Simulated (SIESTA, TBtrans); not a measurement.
# Transport through 9 atomic layers of InP(001), P-terminated, between Au(100) leads (relaxed at zero bias, lead layers held), part 2 of 3

Which level of theory is enough for the transmission of 9 atomic layers of InP(001), P-terminated, between Au(100) leads (relaxed at zero bias, lead layers held)? The current runs along the third cell vector; the first and last atoms are layers of the leads.

SIESTA 5.4.2 and TBtrans 5.4.2; PBE, numerical atomic orbitals (DZP), PseudoDojo norm-conserving files converted to PSML; other levels are named step by step (the session's first sound run).

So far. Step 2 (Relaxation with the leads held): The path lists 6 of the run's 7 geometries; the energy of the last one is missing from the table. From the first geometry to the last the energy changes by -0.489 eV. Step 3 (One principal layer of the lead): SIESTA lists orbital radii in bohr. The longest on the lead's atoms, 6.13 bohr, is 3.24 Å, so two such orbitals overlap up to 6.49 Å; the nearest atoms of layers two apart are 10.63 Å apart.

## 4. The junction at zero bias, case PBE, DZP, periodic

This step: PBE, numerical atomic orbitals (DZP), PseudoDojo norm-conserving files converted to PSML; periodic run of the junction (SIESTA 5.4.2).

System of this step: 9 atomic layers of InP(001), P-terminated, between Au(100) leads as built, then relaxed. The cell holds 35 atoms: 26 Au, 5 P and 4 In. Its edges and angles: a = 4.170 Å, b = 4.170 Å, c = 39.848 Å, α = 90.0°, β = 90.0°, γ = 90.0°. Regions: left electrode layer, 8 atoms (8 Au); scattering region, 19 atoms (10 Au, 5 P and 4 In); right electrode layer, 8 atoms (8 Au). The structure's axis is c.

The junction runs as a periodic cell, and its Hamiltonian is saved for the transmission.

DEV.fdf

```
SystemLabel DEV
NumberOfAtoms 35
NumberOfSpecies 3
%block ChemicalSpeciesLabel
  1 79 Au
  2 15 P
  3 49 In
%endblock ChemicalSpeciesLabel
LatticeConstant 1.0 Ang
%block LatticeVectors
  4.170000 0.000000 0.000000
  0.000000 4.170000 0.000000
  0.000000 0.000000 39.847819
%endblock LatticeVectors
AtomicCoordinatesFormat Ang
%block AtomicCoordinatesAndAtomicSpecies
  0.000000 0.000000 1.042500 1
  2.085000 2.085000 1.042500 1
  2.085000 0.000000 3.127500 1
  0.000000 2.085000 3.127500 1
  0.000000 0.000000 5.212500 1
  2.085000 2.085000 5.212500 1
  2.085000 0.000000 7.297500 1
  0.000000 2.085000 7.297500 1
  -0.000000 -0.000000 9.302260 1
  2.085000 2.085000 9.295544 1
  2.085000 0.000000 11.224346 1
  -0.000000 2.085000 11.570756 1
  -0.000000 -0.000000 12.930430 2
  2.085000 -0.000000 14.463273 3
  2.085000 2.085000 15.924204 2
  0.000000 2.085000 17.406668 3
  -0.000000 0.000000 18.881351 2
  2.085000 0.000000 20.356115 3
  2.085000 2.085000 21.838875 2
  0.000000 2.085000 23.300274 3
  0.000000 0.000000 24.834393 2
  2.085000 0.000000 26.192923 1
  -0.000000 2.085000 26.544740 1
  -0.000000 -0.000000 28.477034 1
  2.085000 2.085000 28.485311 1
  2.085000 -0.000000 30.512710 1
  0.000000 2.085000 30.516744 1
  0.000000 0.000000 32.550319 1
  2.085000 2.085000 32.550319 1
  2.085000 0.000000 34.635319 1
  0.000000 2.085000 34.635319 1
  0.000000 0.000000 36.720319 1
  2.085000 2.085000 36.720319 1
  2.085000 0.000000 38.805319 1
  0.000000 2.085000 38.805319 1
%endblock AtomicCoordinatesAndAtomicSpecies
XC.Functional GGA
XC.Authors PBE
PAO.BasisSize DZP
PAO.EnergyShift 0.01 Ry
PAO.SplitNorm 0.15
Mesh.Cutoff 300 Ry
ElectronicTemperature 300 K
Spin non-polarized
MaxSCFIterations 200
SCF.MustConverge true
SCF.DM.Tolerance 0.0001
SCF.H.Tolerance 0.001 eV
SCF.Mixer.Method Pulay
SCF.Mixer.Weight 0.05
SCF.Mixer.History 10
WriteMullikenPop 1
%block kgrid.MonkhorstPack
  6 0 0 0.0
  0 6 0 0.0
  0 0 2 0.0
%endblock kgrid.MonkhorstPack
%block TS.Elecs
  Left
  Right
%endblock TS.Elecs
%block TS.Elec.Left
  HS ELEC.TSHS
  DM-init bulk
  chemical-potential Left
  semi-inf-direction -A3
  electrode-position 1
  bulk true
  Eta 0.0001 eV
  Out-of-core true
  tbt.Out-of-core false
%endblock TS.Elec.Left
%block TS.Elec.Right
  HS ELEC.TSHS
  DM-init bulk
  chemical-potential Right
  semi-inf-direction +A3
  electrode-position end -1
  bulk true
  Eta 0.0001 eV
  Out-of-core true
  tbt.Out-of-core false
%endblock TS.Elec.Right
%block TS.ChemPots
  Left
  Right
%endblock TS.ChemPots
%block TS.ChemPot.Left
  mu V/2
  contour.eq
    begin
      C-Left
      T-Left
    end
%endblock TS.ChemPot.Left
%block TS.Contour.C-Left
  part circle
  from -130.0 eV + V/2 to -10 kT + V/2
  points 40
  method g-legendre
%endblock TS.Contour.C-Left
%block TS.Contour.T-Left
  part tail
  from prev to inf
  points 10
  method g-fermi
%endblock TS.Contour.T-Left
%block TS.ChemPot.Right
  mu -V/2
  contour.eq
    begin
      C-Right
      T-Right
    end
%endblock TS.ChemPot.Right
%block TS.Contour.C-Right
  part circle
  from -130.0 eV - V/2 to -10 kT - V/2
  points 40
  method g-legendre
%endblock TS.Contour.C-Right
%block TS.Contour.T-Right
  part tail
  from prev to inf
  points 10
  method g-fermi
%endblock TS.Contour.T-Right
TS.Elecs.Neglect.Principal true
TS.Contours.Eq.Pole 2.5 eV
%block TS.Contours.nEq
  neq
%endblock TS.Contours.nEq
%block TS.Contour.nEq.neq
  part line
  from -|V|/2 - 5 kT to |V|/2 + 5 kT
  delta 0.02 eV
  method mid-rule
%endblock TS.Contour.nEq.neq
Diag.ParallelOverK true
SaveElectrostaticPotential true
DM.UseSaveDM true
SolutionMethod diagon
TS.HS.Save true
```

On the command line:

```
$ OMP_NUM_THREADS=1 mpirun -n 8 siesta DEV.fdf > periodic.scf0.out
```

The program printed:

```text
[set-up: chosen lines alone; mixer, timer, moment and ruler lines and repeats of a warning are left out throughout]
                           *  WELCOME TO SIESTA  *
reinit: Reading from file DEV.fdf
reinit: System Label: DEV
Semicore shell(s) with  8 electrons included in the valence for Au
Semicore shell(s) with 10 electrons included in the valence for In
# WARNING: This information might be incomplete!
siesta: System type = bulk
initatomlists: Number of atoms, orbitals, and projectors:     35   631   812
redata: Spin configuration                          = none
redata: Mesh Cutoff                                 =   300.0000 Ry
redata: Max. number of SCF Iter                     =      200
Total number of electrons:   571.000000
siesta: k-grid: Number of k-points = 46
Attempting to read DM from file... Failed...
InitMesh: MESH = 48 x 48 x 432 = 995328
InitMesh: Mesh cutoff (required, used) =   300.000   324.833 Ry
[...]
iscf     Eharris(eV)        E_KS(eV)     FreeEng(eV)     dDmax    Ef(eV) dHmax(eV)
   scf:    1  -104903.179588  -110288.435096  -110288.502229  1.726329 -0.256089357.081618
   scf:    2   214042.858279   -13548.048211   -13548.100642 21.152352  0.613756**********
   scf:    3  -105518.720264  -112636.644460  -112636.679030 21.376848 -0.993674131.648370
   scf:    4  -112937.177198  -112925.860206  -112925.890387  0.459642 -1.048031 20.622901
   scf:    5  -112888.328307  -112921.393892  -112921.417945  0.120067 -1.106132 32.265871
   scf:    6  -112958.504729  -112946.521616  -112946.547673  0.130008 -1.217369 10.344467
   scf:    7  -113005.544104  -112980.968602  -112980.985284  0.354979 -1.707342  7.811355
   scf:    8  -112992.025049  -112987.293372  -112987.310393  0.140690 -1.889661  3.456165
   scf:    9  -112987.889629  -112988.682089  -112988.701380  0.150444 -2.097098  5.865035
   scf:   10  -112989.948928  -112989.508002  -112989.526715  0.052686 -2.120415  2.903002
   scf:   11  -112989.770368  -112989.770303  -112989.787189  0.020294 -2.133774  0.988712
   scf:   12  -112989.640587  -112989.737487  -112989.753738  0.013656 -2.156589  1.475926
   scf:   13  -112989.781698  -112989.798852  -112989.816043  0.014213 -2.164841  0.477484
   scf:   14  -112989.797112  -112989.803555  -112989.820981  0.004159 -2.169627  0.441846
   scf:   15  -112989.811195  -112989.810166  -112989.827453  0.003864 -2.177290  0.201838
   scf:   16  -112989.814216  -112989.812357  -112989.829734  0.002048 -2.182484  0.092246
   scf:   17  -112989.813716  -112989.813488  -112989.830987  0.002466 -2.188833  0.164767
   scf:   18  -112989.815120  -112989.814554  -112989.831975  0.000974 -2.191997  0.034187
   scf:   19  -112989.814731  -112989.814673  -112989.832065  0.000736 -2.195100  0.033490
   scf:   20  -112989.814770  -112989.814737  -112989.832144  0.000567 -2.195991  0.018689
   scf:   21  -112989.814895  -112989.814824  -112989.832222  0.000686 -2.196420  0.010754
   scf:   22  -112989.814878  -112989.814852  -112989.832244  0.000431 -2.196604  0.009891
   scf:   23  -112989.814888  -112989.814870  -112989.832259  0.000334 -2.197305  0.008615
   scf:   24  -112989.814888  -112989.814879  -112989.832267  0.000230 -2.197845  0.008029
   scf:   25  -112989.814895  -112989.814888  -112989.832275  0.000314 -2.198276  0.006352
   scf:   26  -112989.814902  -112989.814896  -112989.832278  0.000329 -2.198480  0.002630
   scf:   27  -112989.814895  -112989.814895  -112989.832279  0.000031 -2.198566  0.002425
   scf:   28  -112989.814895  -112989.814895  -112989.832279  0.000047 -2.198597  0.001061
   scf:   29  -112989.814894  -112989.814895  -112989.832279  0.000022 -2.198647  0.000664
SCF Convergence by DM+H criterion
max |DM_out - DM_in|         :     0.0000215641
max |H_out - H_in|      (eV) :     0.0006639414
SCF cycle converged after 29 iterations
[...]
siesta: E_KS(eV) =          -112989.8149
[...]
Max    0.416452    constrained
[...]
siesta: Final energy (eV):
siesta:  Band Struct. =  -17605.120999
siesta:       Kinetic =   34930.469379
siesta:       Hartree =  221268.037251
siesta:         Edftu =       0.000000
siesta:       Eso     =       0.000000
siesta:    Ext. field =       0.000000
siesta:         Exch. =  -19643.737859
siesta:         Corr. =   -1233.976219
siesta:     Bulk bias =       0.000000
siesta:   Exch.-corr. =  -20877.714077
siesta:  Ion-electron = -480292.041633
siesta:       Ion-ion =  131981.434185
siesta:       Ekinion =       0.000000
siesta: D3 dispersion =       0.000000
siesta:         Total = -112989.814895
siesta:         Fermi =      -2.198647
[...]
WARNING: BASIS_ENTHALPY and BASIS_HARRIS_ENTHALPY files are deprecated. They will be removed in future releases.
[...]
Job completed
Job completed
```

Wall time 3.6 min (8 MPI ranks of Arm Neoverse V1, shared host); peak memory 2.4 GiB.

Numbers from this step:

```yaml
free_energy: -112989.8323 eV
fermi_energy: -2.199 eV
orbitals: 631
lead_step: -0.03585 eV
```

This run is periodic; the leads' self-energies come in only at the next step. Counted from each run's Fermi level, the end layer's on-site energies lie 0.036 eV from those of the bulk electrode, a small step on average.

## 5. Transmission at zero bias, case PBE, DZP, periodic

This step: PBE, numerical atomic orbitals (DZP), PseudoDojo norm-conserving files converted to PSML; Hamiltonian of the periodic cell between leads' self-energies (TBtrans 5.4.2).

With the Hamiltonian fixed, the transmission follows on an energy grid along the real axis; no further self-consistency is needed.

TBT.fdf

```
TS.Voltage 0 eV
TBT.HS DEV.TSHS
%block TBT.k
  12 0 0 0.0
  0 12 0 0.0
  0 0 1 0.0
%endblock TBT.k
%block TBT.Contour.line
  from -1.02 eV to 1.02 eV
  delta 0.04 eV
  method mid-rule
%endblock TBT.Contour.line
TBT.T.Bulk true
TBT.DOS.Gf true
TBT.T.Eig 0
TBT.Elecs.Eta 0.0001 eV
%include DEV.fdf
```

On the command line:

```
$ OMP_NUM_THREADS=1 mpirun -n 8 tbtrans TBT.fdf > periodic.tbt0.out
```

The program printed:

```text
[set-up: chosen lines alone; mixer, timer, moment and ruler lines and repeats of a warning are left out throughout]
                           *  WELCOME TO TBtrans  *
reinit: Reading from file TBT.fdf
reinit: System Label: DEV
tbt: Number of transport k-points = 74
tbt: Electronic temperature (reference)             =  300.0000 K
tbt: No applied bias
tbt:           >> Electrodes <<
tbt: >> Left
tbt:   Chemical shift                               =    0.000000 eV
tbt:   Electronic temperature                       =  300.000000 K
tbt:   Electrode self-energy imaginary Eta          =  0.1000E-03 eV
tbt: >> Right
tbt:   Chemical shift                               =    0.000000 eV
tbt:   Electronic temperature                       =  300.000000 K
tbt:   Electrode self-energy imaginary Eta          =  0.1000E-03 eV
ts:              >> TBtrans contour <<
 Left principal cell is perfect!
 Right principal cell is perfect!
Region (19): [A]-device
  [ 9 -- 27 ]
  [ 1 -- 8 ]
  [ 9 -- 14 ]
  [ 28 -- 35 ]
  [ 21 -- 27 ]
Region (4): [TRI] device region
tbt: [memory] sum of electrode and sparse: 10.810 MB
tbt: Estimated file size of DEV.TBT.nc: 9.137 MB
[...]
Currents (ensure entire Fermi function window):
Left -> Right, V [V] / I [A]:  0.00000     V /  0.00000     A
Left -> Right, V [V] / P [W]:  0.00000     V /  0.00000     W
```

It took 3.3 min on 8 MPI ranks; peak memory 0.42 GiB.

Numbers from this step:

```
transmission at the Fermi level : 0.04745
open channels of the lead       : 1.923
conductance                     : 0.04714 G₀
conductance per area            : 2.10e13 S/m²
```

One spin. The transmission by energy, zero at the Fermi level:

energy (eV), transmission and a bar from the least value:
```
   -1.000      0.131 ######################
   -0.960      0.124 ####################
   -0.880      0.070 ########
   -0.840      0.049 ####
   -0.800      0.038 #
   -0.720      0.032 
   -0.680      0.032 
   -0.640      0.035 #
   -0.560      0.058 ######
   -0.520      0.058 ######
   -0.480      0.083 ###########
   -0.440      0.072 #########
   -0.400      0.073 #########
   -0.360      0.076 ##########
   -0.280      0.063 #######
   -0.240      0.055 #####
   -0.200      0.048 ####
   -0.120      0.045 ###
   -0.080      0.043 ###
   -0.040      0.043 ##
    0.000      0.047 ###
    0.040      0.052 ####
    0.080      0.049 ####
    0.120      0.048 ####
    0.200      0.055 #####
    0.240      0.056 #####
    0.280      0.062 #######
    0.360      0.068 ########
    0.400      0.070 ########
    0.440      0.074 #########
    0.520      0.086 ############
    0.560      0.094 ##############
    0.640      0.110 #################
    0.680      0.117 ###################
    0.720      0.123 ####################
    0.800      0.130 ######################
    0.840      0.133 ######################
    0.880      0.138 #######################
    0.960      0.156 ###########################
    1.000      0.168 ##############################
```

At the mean Fermi level; k in fractions of b1, b2. Transmission by k, the first 40 of 74 rows:

```tsv
k1	k2	weight	t
-0.4167	0	0.01389	0.1427
-0.3333	0	0.01389	0.1395
-0.25	0	0.01389	0.1277
-0.1667	0	0.01389	0.1108
-0.08333	0	0.01389	0.3309
0	0	0.006944	0.7895
0.5	0	0.006944	0.1662
-0.4167	0.08333	0.01389	0.03859
-0.3333	0.08333	0.01389	0.02971
-0.25	0.08333	0.01389	0.1135
-0.1667	0.08333	0.01389	0.03148
-0.08333	0.08333	0.01389	0.06703
0	0.08333	0.01389	0.3279
0.08333	0.08333	0.01389	0.06703
0.1667	0.08333	0.01389	0.03148
0.25	0.08333	0.01389	0.1135
0.3333	0.08333	0.01389	0.02971
0.4167	0.08333	0.01389	0.03859
0.5	0.08333	0.01389	0.04195
-0.4167	0.1667	0.01389	0.001783
-0.3333	0.1667	0.01389	0.003138
-0.25	0.1667	0.01389	0.007621
-0.1667	0.1667	0.01389	0.01236
-0.08333	0.1667	0.01389	0.03177
0	0.1667	0.01389	0.1106
0.08333	0.1667	0.01389	0.03177
0.1667	0.1667	0.01389	0.01236
0.25	0.1667	0.01389	0.007621
0.3333	0.1667	0.01389	0.003138
0.4167	0.1667	0.01389	0.001783
0.5	0.1667	0.01389	0.002769
-0.4167	0.25	0.01389	0.001846
-0.3333	0.25	0.01389	0.00106
-0.25	0.25	0.01389	9.67e-4
-0.1667	0.25	0.01389	0.007556
-0.08333	0.25	0.01389	0.09862
0	0.25	0.01389	0.1267
0.08333	0.25	0.01389	0.09862
0.1667	0.25	0.01389	0.007556
0.25	0.25	0.01389	9.67e-4
```

Mulliken DOS an atom, one spin over height of the atomic layer and energy from the Fermi level.

Ten even steps from '0' (0.020 states/eV) to '9' (0.382 states/eV), each cell a mean:
```
32221000122233
32221000122233
32221000122223
32221000122223
32221000122223
32220000012233
32210000012233
33420000024333
34520000025333
33410000014323
23410000014323
33410000013333
33311000114333
33411000114333
56411000114333
34411000114434
34511000116433
33511000115333
33411000114322
33411000114333
33511010115333
46943111349643
```
Columns: height of the atomic layer (Å) from 9.30 to 30.5 (not evenly spaced); rows upwards: energy from the Fermi level (eV) from -1 to 1.

One spin. Table of open channels of the lead by energy, zero at the Fermi level:

energy (eV), open channels of the lead and a bar from the least value:
```
   -1.000       1.62 
   -0.920       1.62 
   -0.800       1.62 
   -0.720       1.67 ###
   -0.600       1.70 #####
   -0.520       1.76 ########
   -0.440       1.78 #########
   -0.320       1.76 ########
   -0.240       1.81 ###########
   -0.160       1.81 ###########
   -0.040       1.92 #################
    0.000       1.92 #################
    0.040       1.92 #################
    0.160       1.92 #################
    0.240       1.92 #################
    0.320       1.98 #####################
    0.440       1.98 #####################
    0.520       1.92 #################
    0.600       1.98 #####################
    0.720       2.01 ######################
    0.800       2.06 #########################
    0.920       2.06 #########################
    1.000       2.15 ##############################
```

One spin; device region. Table of density of states, device by energy, zero at the Fermi level; read off at these points:

```tsv
energy (eV)	density of states, device (states/eV)
-1.000	4.36
-0.920	2.58
-0.880	2.36
-0.800	2.14
-0.720	2.09
-0.640	2.11
-0.600	2.23
-0.520	2.33
-0.480	2.52
-0.440	2.17
-0.360	2.46
-0.320	2.78
-0.240	2.06
-0.200	2.37
-0.160	2.12
-0.120	1.99
-0.040	1.99
0.000	2.23
0.040	2.06
0.120	1.92
0.160	2.25
0.200	2.55
0.240	2.23
0.280	2.41
0.320	2.37
0.360	2.10
0.440	1.94
0.520	1.85
0.600	1.86
0.640	1.87
0.720	1.88
0.800	1.94
0.880	2.02
0.920	2.06
1.000	2.06
```

The conductance is 0.0471 G0. By hand: With G0 = 2e²/h = 77.48 µS, G = 0.0471 × 77.48 µS = 3.65 µS, a resistance of 274 kΩ a cell. Per area that is a resistance of 0.0476 Ω µm². The largest transmission lies at normal incidence, 0.79.

(Continued in part 3 of 3.)

[Logs are printed without paths, hosts, clocks, repeated set-up lines and the standing remarks that a program may print on its own settings, such as how far it seeks lower states.]

[Hosts, paths, dates, database ids (printed as entryN), source tags and the programs' standing remarks are cut or masked in the printed files.]

[The hand estimate by Mott's formula is printed only where it lies within 25 % of the full integral.]
